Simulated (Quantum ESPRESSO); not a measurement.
# Strain and the band edges of CeO2 (invented, started as CdI2)

Wanted: volume and shear deformation potentials of CeO2 (invented, started as CdI2), with elastic constants from the same runs. The cell was relaxed beforehand at this level; its volume lies 24.8 % over that of the starting entry.

Method: DFT PBE, scalar-relativistic, plane waves, SSSP efficiency pseudopotentials, in Quantum ESPRESSO 7.5.

## (1) Starting point

Symmetry: P-3m1, No. 164, trigonal system. The conventional cell has a = 3.621 Å, b = 3.621 Å, c = 5.416 Å, α = 90.00°, β = 90.00°, γ = 120.00°. Nearest to Ce lie 6 O at 2.28 Å. Nearest to O lie 3 Ce at 2.28 Å. Farther neighbours and most contacts between anions are not listed.

## (2) Ground state

The self-consistent density of the unstrained cell, on which its band runs build.

scf.in

```
&control
   calculation = 'scf'
   prefix = 'x'
   outdir = './tmp'
   pseudo_dir = './pseudo'
   tprnfor = .true.
   tstress = .true.
/
&system
   ibrav = 0
   nat = 3
   ntyp = 2
   ecutwfc = 60.0
   ecutrho = 480.0
   occupations = 'fixed'
   nbnd = 14
/
&electrons
   conv_thr = 1.0d-12
   mixing_beta = 0.7
   electron_maxstep = 100
/
ATOMIC_SPECIES
 Ce    140.1160  Ce.upf
 O      15.9990  O.upf
CELL_PARAMETERS angstrom
     3.621493131    0.000000000    0.000000000
    -1.810746566    3.136305051    0.000000000
     0.000000000    0.000000000    5.416138887
ATOMIC_POSITIONS crystal
 Ce     0.000000000   0.000000000   0.000000000
 O      0.333333333   0.666666667   0.167208150
 O      0.666666667   0.333333333   0.832791850
K_POINTS automatic
 9 9 4 0 0 0
```

Command:

```bash
$ OMP_NUM_THREADS=1 mpirun -n 4 pw.x -nk 4 -in scf.in > scf.out
```

Log:

```text
Program PWSCF v.7.5

     This program is part of the open-source Quantum ESPRESSO suite
     for quantum simulation of materials; please cite
         "P. Giannozzi et al., J. Phys.:Condens. Matter 21 395502 (2009);
         "P. Giannozzi et al., J. Phys.:Condens. Matter 29 465901 (2017);
         "P. Giannozzi et al., J. Chem. Phys. 152 154105 (2020);
     in publications or presentations arising from this work. More details at

     file Ce.upf: wavefunction(s)  6S 0P 5D 0D 4F 0F renormalized
[...]
Total force =     0.000056     Total SCF correction =     0.000000

     Computing stress (Cartesian axis) and pressure

          total   stress  (Ry/bohr**3)                   (kbar)     P=       -1.21
[...]
-0.00000000  -0.00000931  -0.00000000           -0.00       -1.37       -0.00
   0.00000000   0.00000000  -0.00000599            0.00        0.00       -0.88

     Writing all to output data dir ./tmp/x.save/ :
     XML data file, charge density, pseudopotentials, collected wavefunctions

   JOB DONE.
[key lines of the parts left out:]
!    total energy              =    -565.78564844 Ry
convergence has been achieved in  50 iterations
```

It took 77 s on 4 MPI ranks of Arm Neoverse V2, shared host; peak memory 0.26 GiB; 5.1 min of CPU time.

A gap read on the k-mesh alone can miss the band edges.

Numbers from this step:

```
free energy                  : -7697.9059 eV
energy per atom              : -2565.9686 eV
volume per atom              : 20.51 Å³
pressure                     : -0.1207 GPa
gap on the ground-state mesh : 2.299 eV
```

At this level the gap is 2.30 eV on the k-mesh of the self-consistent run, which can miss the band edges.

## (3) Effective masses

The curvature is taken from levels at small steps around each extremum, in 13 directions and at two step lengths.

bands.in

```
&control
  verbosity = 'high'
   calculation = 'bands'
   prefix = 'x'
   outdir = './tmp'
   pseudo_dir = './pseudo'
/
&system
  nbnd = 21
   ibrav = 0
   nat = 3
   ntyp = 2
   ecutwfc = 60.0
   ecutrho = 480.0
   occupations = 'fixed'
/
&electrons
  diago_full_acc = .true.
  diago_thr_init = 1.0d-9
   conv_thr = 1.0d-12
   mixing_beta = 0.7
   electron_maxstep = 100
/
ATOMIC_SPECIES
 Ce    140.1160  Ce.upf
 O      15.9990  O.upf
CELL_PARAMETERS angstrom
     3.621493131    0.000000000    0.000000000
    -1.810746566    3.136305051    0.000000000
     0.000000000    0.000000000    5.416138887
ATOMIC_POSITIONS crystal
 Ce     0.000000000   0.000000000   0.000000000
 O      0.333333333   0.666666667   0.167208150
 O      0.666666667   0.333333333   0.832791850
K_POINTS crystal
 159
   0.000000000  0.000000000 -0.500000000 1
   0.023055141 -0.011527571 -0.500000000 1
   0.000000000  0.019966338 -0.500000000 1
   0.000000000  0.000000000 -0.465519789 1
   0.016302447  0.005967110 -0.500000000 1
   0.016302447 -0.022269556 -0.500000000 1
   0.016302447 -0.008151223 -0.475618809 1
   0.016302447 -0.008151223 -0.524381191 1
      [... 151 more points cut here ...]
```

Command:

```bash
$ OMP_NUM_THREADS=1 mpirun -n 4 pw.x -nk 4 -in bands.in > bands.out
```

Log:

```text
[banner, memory and clock lines left out]
Program PWSCF v.7.5

     file Ce.upf: wavefunction(s)  6S 0P 5D 0D 4F 0F renormalized
     file O.upf: wavefunction(s)  2P renormalized

     Atomic positions and unit cell read from directory:
     ./tmp/x.save/

     Message from routine setup:
     using ibrav=0 with symmetry is DISCOURAGED, use correct ibrav instead

     G-vector sticks info

     bravais-lattice index     =            0
     lattice parameter (alat)  =       6.8436  a.u.
     unit-cell volume          =     415.1379 (a.u.)^3
[...]
7.7847   7.8755   7.8775  11.0791  11.0871

          k = 0.0000 0.0231-0.3343 (  3316 PWs)   bands (ev):

[...]
7.7847   7.8755   7.8775  11.0791  11.0871

          k = 0.0000 0.0000-0.3113 (  3326 PWs)   bands (ev):

[...]
7.7852   7.8814   7.8814  11.0795  11.0795

     [... levels at further points cut ...]
          k = 0.2423 0.3469-0.3609 (  3251 PWs)   bands (ev):

   -27.5438 -13.3954 -12.2404 -10.3916  -8.9095  -7.6771   2.5156   2.7892
     3.0047   3.6594   4.1355   4.3765   6.8266   6.8805   6.9613   7.0739
     7.1773   7.3986   7.7662  11.3520  11.3684

     XML data file, pseudopotentials, collected wavefunctions
```

Wall time 32 s (4 MPI ranks); peak memory 0.23 GiB.

This step gave:

* gap: 2.297 eV
* least direct gap at the extrema: 2.451 eV

Principal masses from central differences at 0.008 and 0.03 1/Å; none where several bands meet, where no mass tensor could be fitted or where the gap at the point is too small for a parabola; 0.04 and 0.08 1/Å away from Γ, extrapolated to zero step, since the plane-wave count jumps with k. Band extrema:

```tsv
band	point	k1	k2	k3	valleys in the zone	degeneracy	E - E_VBM (eV)	direct gap there (eV)	m1 (m_e)	m2 (m_e)	m3 (m_e)	DOS mass of one valley (m_e)	conductivity mass (m_e)	non-parabolicity (1/eV)
conduction	A	0	0	0.5	1	1	2.297	2.618	9.48	9.51	18.1	11.8	11.3	-
conduction	M	0	-0.5	0	3	1	2.435	2.566	-	-	-	-	-	-
valence	(0.22,0.22,-0.5)	0.2157	0.2157	0.5	6	1	0	2.451	1.33	9.74	22.5	6.62	3.33	-
```

The refined gap is 2.297 eV, within a few meV of the value on the ground-state mesh. Spin–orbit coupling is left out, and with these heavy atoms it can move the edges and change the masses.

## (4) Ground state of the strained cell: uniform, +1 %

Uniform scaling of the cell gives the volume potentials and the stiffness against it.

The cell differs from the one that the last finished run ended in (a 3.621 → 3.658 Å, b 3.621 → 3.658 Å, c 5.416 → 5.470 Å).

relax.in

```
&control
   calculation = 'relax'
   prefix = 'x'
   outdir = './tmp'
   pseudo_dir = './pseudo'
   tprnfor = .true.
   tstress = .true.
   forc_conv_thr = 1.5d-04
   etot_conv_thr = 1.0d-06
   nstep = 40
/
&system
   ibrav = 0
   nat = 3
   ntyp = 2
   ecutwfc = 60.0
   ecutrho = 480.0
   occupations = 'fixed'
   nbnd = 14
/
&electrons
   conv_thr = 1.0d-10
   mixing_beta = 0.7
   electron_maxstep = 100
/
&ions
/
ATOMIC_SPECIES
 Ce    140.1160  Ce.upf
 O      15.9990  O.upf
CELL_PARAMETERS angstrom
     3.657708062    0.000000000    0.000000000
    -1.828854031    3.167668101    0.000000000
     0.000000000    0.000000000    5.470300276
ATOMIC_POSITIONS crystal
 Ce     0.000000000   0.000000000   0.000000000
 O      0.333333333   0.666666667   0.167208150
 O      0.666666667   0.333333333   0.832791850
K_POINTS automatic
 6 6 4 0 0 0
```

Command:

```bash
$ OMP_NUM_THREADS=1 mpirun -n 4 pw.x -nk 4 -in relax.in > relax.out
```

Log:

```text
[banner, memory and clock lines left out]
Program PWSCF v.7.5

     file Ce.upf: wavefunction(s)  6S 0P 5D 0D 4F 0F renormalized
     file O.upf: wavefunction(s)  2P renormalized
     Message from routine setup:
     using ibrav=0 with symmetry is DISCOURAGED, use correct ibrav instead

     G-vector sticks info

     bravais-lattice index     =            0
     lattice parameter (alat)  =       6.9121  a.u.
     unit-cell volume          =     427.7170 (a.u.)^3
[...]
bfgs converged in   6 scf cycles and   5 bfgs steps
     (criteria: energy <  1.0E-06 Ry, force <  1.5E-04 Ry/Bohr)

     End of BFGS Geometry Optimization

     Final energy             =    -565.7848845978 Ry

     File ./tmp/x.bfgs deleted, as requested
Begin final coordinates

ATOMIC_POSITIONS (crystal)
[...]
O                0.3333333330        0.6666666670        0.1624194076
O                0.6666666670        0.3333333330        0.8375805924
End final coordinates

     XML data file, charge density, pseudopotentials, collected wavefunctions
[key lines of the parts left out:]
!    total energy              =    -565.78488460 Ry
convergence has been achieved in   3 iterations
```

Elapsed: 2.9 min, on 4 MPI ranks; peak memory 0.26 GiB.

The steps of the relaxation:

```tsv
step	energy less that of the first step (eV)	largest force (eV/Å)
1	0.0000	0.2653
2	-0.0026	0.2102
3	-0.0048	0.1494
4	-0.0066	0.0580
5	-0.0070	0.0002
6	-0.0070	0.0001
```

The atoms that moved most (Å):

```tsv
atom	dx	dy	dz	length
O2	0.000	0.000	-0.026	0.026
O3	0.000	0.000	0.026	0.026
```

Final coordinates:

```cif
data_structure
_symmetry_space_group_name_H-M 'P 1'
_symmetry_Int_Tables_number 1
_cell_length_a 3.6577
_cell_length_b 3.6577
_cell_length_c 5.4703
_cell_angle_alpha 90.000
_cell_angle_beta 90.000
_cell_angle_gamma 120.000
_cell_volume 63.38
loop_
_atom_site_label
_atom_site_type_symbol
_atom_site_fract_x
_atom_site_fract_y
_atom_site_fract_z
_atom_site_occupancy
Ce1 Ce 0.00000 0.00000 0.00000 1
O2 O 0.33333 0.66667 0.16242 1
O3 O 0.66667 0.33333 0.83758 1
```

The relaxation ends 2.3 meV an atom lower, with a largest force of 1.5e-4 eV/Å.

## (5) Strained cell: uniform, +1 %

The levels at the band extrema in this cell.

bands.in

```
&control
  verbosity = 'high'
   calculation = 'bands'
   prefix = 'x'
   outdir = './tmp'
   pseudo_dir = './pseudo'
/
&system
  nbnd = 18
   ibrav = 0
   nat = 3
   ntyp = 2
   ecutwfc = 60.0
   ecutrho = 480.0
   occupations = 'fixed'
/
&electrons
  diago_full_acc = .true.
  diago_thr_init = 1.0d-9
   conv_thr = 1.0d-10
   mixing_beta = 0.7
   electron_maxstep = 100
/
ATOMIC_SPECIES
 Ce    140.1160  Ce.upf
 O      15.9990  O.upf
CELL_PARAMETERS angstrom
     3.657708062    0.000000000    0.000000000
    -1.828854031    3.167668101    0.000000000
     0.000000000    0.000000000    5.470300276
ATOMIC_POSITIONS crystal
 Ce     0.000000000   0.000000000   0.000000000
 O      0.333333333   0.666666667   0.162419408
 O      0.666666667   0.333333333   0.837580592
K_POINTS crystal
 7
   0.000000000  0.000000000  0.500000000 1
   0.500000000  0.500000000  0.000000000 1
   0.000000000  0.500000000  0.000000000 1
   0.500000000  0.000000000  0.000000000 1
  -0.431323089  0.215661545  0.500000000 1
  -0.215661544 -0.215661545  0.500000000 1
  -0.215661544  0.431323089  0.500000000 1
```

Command:

```bash
$ OMP_NUM_THREADS=1 mpirun -n 4 pw.x -nk 4 -in bands.in > bands.out
```

Log:

```text
[banner, memory and clock lines left out]
Program PWSCF v.7.5

     file Ce.upf: wavefunction(s)  6S 0P 5D 0D 4F 0F renormalized
     file O.upf: wavefunction(s)  2P renormalized

     Atomic positions and unit cell read from directory:
     ./tmp/x.save/

     Message from routine setup:
     using ibrav=0 with symmetry is DISCOURAGED, use correct ibrav instead

     G-vector sticks info

     bravais-lattice index     =            0
     lattice parameter (alat)  =       6.9121  a.u.
     unit-cell volume          =     427.7170 (a.u.)^3
[...]
-27.8470 -14.0939 -11.4345 -10.7049 -10.6101  -7.3114   1.7261   2.5470
[...]
6.8302   7.2785

          k = 0.0000 0.5774 0.0000 (  3342 PWs)   bands (ev):

[...]
6.8302   7.2785

          k = 0.5000 0.2887 0.0000 (  3342 PWs)   bands (ev):

[...]
6.8302   7.2785

     [... levels at further points cut ...]
          k =-0.2157 0.3735 0.3343 (  3362 PWs)   bands (ev):

   -27.8765 -13.5940 -12.5067 -10.7183  -9.1862  -8.0583   2.3240   2.6069
     2.6944   3.4088   3.8610   4.1315   6.4847   6.5374   6.6198   6.7275
     6.8369   7.0209

     XML data file, pseudopotentials, collected wavefunctions
```

Elapsed: 3.6 s, on 4 MPI ranks; peak memory 0.23 GiB; 14 s of CPU time.

From the highest filled level of the list; bands 1 to 12 are filled. Levels at the listed points:

```tsv
k1	k2	k3	band 10 (eV)	band 11 (eV)	band 12 (eV)	band 13 (eV)	band 14 (eV)	band 15 (eV)
0	0	0.5	-0.9005	-0.3011	-0.3011	2.212	2.413	2.413
0.5	0.5	0	-0.3336	-0.2903	-0.1913	2.345	2.363	2.453
0	0.5	0	-0.3336	-0.2903	-0.1913	2.345	2.363	2.453
0.5	0	0	-0.3336	-0.2903	-0.1913	2.345	2.363	2.453
-0.4313	0.2157	0.5	-0.7227	-0.2705	0	2.353	2.406	2.488
-0.2157	-0.2157	0.5	-0.7227	-0.2705	0	2.353	2.406	2.488
-0.2157	0.4313	0.5	-0.7227	-0.2705	0	2.353	2.406	2.488
```

## (6) Ground state of the strained cell: uniform, -1 %

The opposite sign, so that central differences cancel the even orders.

The cell differs from the one that the last finished run ended in (a 3.658 → 3.585 Å, b 3.658 → 3.585 Å, c 5.470 → 5.362 Å).

relax.in: that of step 4 with these lines changed.

```diff
@@ -31,5 +31,5 @@
 CELL_PARAMETERS angstrom
-     3.657708062    0.000000000    0.000000000
-    -1.828854031    3.167668101    0.000000000
-     0.000000000    0.000000000    5.470300276
+     3.585278200    0.000000000    0.000000000
+    -1.792639100    3.104942000    0.000000000
+     0.000000000    0.000000000    5.361977498
 ATOMIC_POSITIONS crystal
```

Command:

```bash
$ OMP_NUM_THREADS=1 mpirun -n 4 pw.x -nk 4 -in relax.in > relax.out
```

Log:

```text
[banner, memory and clock lines left out]
Program PWSCF v.7.5

     file Ce.upf: wavefunction(s)  6S 0P 5D 0D 4F 0F renormalized
     file O.upf: wavefunction(s)  2P renormalized
     Message from routine setup:
     using ibrav=0 with symmetry is DISCOURAGED, use correct ibrav instead

     G-vector sticks info

     bravais-lattice index     =            0
     lattice parameter (alat)  =       6.7752  a.u.
     unit-cell volume          =     402.8079 (a.u.)^3
[...]
bfgs converged in   6 scf cycles and   5 bfgs steps
     (criteria: energy <  1.0E-06 Ry, force <  1.5E-04 Ry/Bohr)

     End of BFGS Geometry Optimization

     Final energy             =    -565.7847192048 Ry

     File ./tmp/x.bfgs deleted, as requested
Begin final coordinates

ATOMIC_POSITIONS (crystal)
[...]
O                0.3333333330        0.6666666670        0.1721157548
O                0.6666666670        0.3333333330        0.8278842452
End final coordinates

     XML data file, charge density, pseudopotentials, collected wavefunctions
[key lines of the parts left out:]
!    total energy              =    -565.78471920 Ry
convergence has been achieved in   3 iterations
```

Wall time 3 min (4 MPI ranks); peak memory 0.24 GiB; 12 min of CPU time.

Step by step:

```tsv
step	energy less that of the first step (eV)	largest force (eV/Å)
1	0.0000	0.2906
2	-0.0031	0.2243
3	-0.0056	0.1515
4	-0.0075	0.0428
5	-0.0076	0.0002
6	-0.0076	0.0001
```

The atoms that moved most (Å):

```tsv
atom	dx	dy	dz	length
O3	0.000	0.000	-0.026	0.026
O2	0.000	0.000	0.026	0.026
```

Final coordinates:

```
Ce O
1.0
     3.58528    0.00000    0.00000
    -1.79264    3.10494    0.00000
     0.00000    0.00000    5.36198
Ce O
1 2
Direct
  0.00000 0.00000 0.00000
  0.33333 0.66667 0.17212
  0.66667 0.33333 0.82788
```

The relaxation ends 2.5 meV an atom lower, with a largest force of 1.4e-4 eV/Å.

## (7) Strained cell: uniform, -1 %

bands.in: that of step 5 with these lines changed.

```diff
@@ -27,9 +27,9 @@
 CELL_PARAMETERS angstrom
-     3.657708062    0.000000000    0.000000000
-    -1.828854031    3.167668101    0.000000000
-     0.000000000    0.000000000    5.470300276
+     3.585278200    0.000000000    0.000000000
+    -1.792639100    3.104942000    0.000000000
+     0.000000000    0.000000000    5.361977498
 ATOMIC_POSITIONS crystal
  Ce     0.000000000   0.000000000   0.000000000
- O      0.333333333   0.666666667   0.162419408
- O      0.666666667   0.333333333   0.837580592
+ O      0.333333333   0.666666667   0.172115755
+ O      0.666666667   0.333333333   0.827884245
 K_POINTS crystal
```

Command:

```bash
$ OMP_NUM_THREADS=1 mpirun -n 4 pw.x -nk 4 -in bands.in > bands.out
```

Log:

```text
[banner, memory and clock lines left out]
Program PWSCF v.7.5

     file Ce.upf: wavefunction(s)  6S 0P 5D 0D 4F 0F renormalized
     file O.upf: wavefunction(s)  2P renormalized

     Atomic positions and unit cell read from directory:
     ./tmp/x.save/

     Message from routine setup:
     using ibrav=0 with symmetry is DISCOURAGED, use correct ibrav instead

     G-vector sticks info

     bravais-lattice index     =            0
     lattice parameter (alat)  =       6.7752  a.u.
     unit-cell volume          =     402.8079 (a.u.)^3
[...]
-27.1524 -13.7246 -10.9893 -10.0398  -9.9585  -6.5737   2.2240   2.9764
[...]
7.5229   8.0183

          k = 0.0000 0.5774 0.0000 (  3154 PWs)   bands (ev):

[...]
7.5229   8.0183

          k = 0.5000 0.2887 0.0000 (  3154 PWs)   bands (ev):

[...]
7.5229   8.0183

     [... levels at further points cut ...]
          k =-0.2157 0.3735 0.3343 (  3140 PWs)   bands (ev):

   -27.1895 -13.1785 -12.0837 -10.0660  -8.4747  -7.3598   2.8656   3.0873
     3.2243   3.9282   4.4349   4.6414   7.1878   7.2451   7.3022   7.4444
     7.5386   7.7365

     XML data file, pseudopotentials, collected wavefunctions
```

Wall time 3.3 s (4 MPI ranks); peak memory 0.22 GiB; 13 s of CPU time.

From the highest filled level of the list; bands 1 to 12 are filled. Levels at the listed points:

```tsv
k1	k2	k3	band 10 (eV)	band 11 (eV)	band 12 (eV)	band 13 (eV)	band 14 (eV)	band 15 (eV)
0	0	0.5	-0.9835	-0.3411	-0.3411	2.38	2.62	2.62
0.5	0.5	0	-0.436	-0.0865	-0.0728	2.522	2.549	2.658
0	0.5	0	-0.436	-0.0865	-0.0728	2.522	2.549	2.658
0.5	0	0	-0.436	-0.0865	-0.0728	2.522	2.549	2.658
-0.4313	0.2157	0.5	-0.7132	-0.2065	0	2.546	2.604	2.661
-0.2157	-0.2157	0.5	-0.7132	-0.2065	0	2.546	2.604	2.661
-0.2157	0.4313	0.5	-0.7132	-0.2065	0	2.546	2.604	2.661
```

## (8) Ground state of the strained cell: along x, +1 %

A stretch along x gives the potentials and stresses for that axis.

The cell differs from the one that the last finished run ended in (a 3.585 → 3.658 Å, b 3.585 → 3.631 Å, c 5.362 → 5.416 Å, γ 120.0 → 120.2°).

relax.in: that of step 6 with these lines changed.

```diff
@@ -31,5 +31,5 @@
 CELL_PARAMETERS angstrom
-     3.585278200    0.000000000    0.000000000
-    -1.792639100    3.104942000    0.000000000
-     0.000000000    0.000000000    5.361977498
+     3.657708062    0.000000000    0.000000000
+    -1.828854031    3.136305051    0.000000000
+     0.000000000    0.000000000    5.416138887
 ATOMIC_POSITIONS crystal
```

Command:

```bash
$ OMP_NUM_THREADS=1 mpirun -n 4 pw.x -nk 4 -in relax.in > relax.out
```

Log:

```text
[banner, memory and clock lines left out]
Program PWSCF v.7.5

     file Ce.upf: wavefunction(s)  6S 0P 5D 0D 4F 0F renormalized
     file O.upf: wavefunction(s)  2P renormalized
     Message from routine setup:
     using ibrav=0 with symmetry is DISCOURAGED, use correct ibrav instead

     G-vector sticks info

     bravais-lattice index     =            0
     lattice parameter (alat)  =       6.9121  a.u.
     unit-cell volume          =     419.2893 (a.u.)^3
[...]
bfgs converged in   7 scf cycles and   6 bfgs steps
     (criteria: energy <  1.0E-06 Ry, force <  1.5E-04 Ry/Bohr)

     End of BFGS Geometry Optimization

     Final energy             =    -565.7853789163 Ry

     File ./tmp/x.bfgs deleted, as requested
Begin final coordinates

ATOMIC_POSITIONS (crystal)
[...]
O                0.3329116149        0.6658232309        0.1656017421
O                0.6670883851        0.3341767691        0.8343982579
End final coordinates

     XML data file, charge density, pseudopotentials, collected wavefunctions
[key lines of the parts left out:]
!    total energy              =    -565.78537892 Ry
convergence has been achieved in   7 iterations
```

Run time: 4.1 min. Hardware: 4 MPI ranks; peak memory 0.26 GiB; 16 min of CPU time.

Step by step:

```tsv
step	energy less that of the first step (eV)	largest force (eV/Å)
1	0.0000	0.0914
2	-0.0003	0.0724
3	-0.0006	0.0514
4	-0.0008	0.0204
5	-0.0008	0.0049
6	-0.0008	0.0043
7	-0.0008	0.0036
```

Final coordinates:

```cif
data_structure
_symmetry_space_group_name_H-M 'P 1'
_symmetry_Int_Tables_number 1
_cell_length_a 3.6577
_cell_length_b 3.6306
_cell_length_c 5.4161
_cell_angle_alpha 90.000
_cell_angle_beta 90.000
_cell_angle_gamma 120.247
_cell_volume 62.13
loop_
_atom_site_label
_atom_site_type_symbol
_atom_site_fract_x
_atom_site_fract_y
_atom_site_fract_z
_atom_site_occupancy
Ce1 Ce 0.00000 0.00000 0.00000 1
O2 O 0.33291 0.66582 0.16560 1
O3 O 0.66709 0.33418 0.83440 1
```

The relaxation ends 0.3 meV an atom lower, with a largest force of 0.0036 eV/Å.

(Part 1 of 2 ends here.)

[Launcher and loader lines and one remark on files are left out of these logs.]

[Logs are printed without paths, hosts, clocks, repeated set-up lines and the standing remarks that a program may print on its own settings, such as how far it seeks lower states.]

[Hosts, paths, dates, database ids (printed as entryN), source tags and the programs' standing remarks are cut or masked in the printed files.]
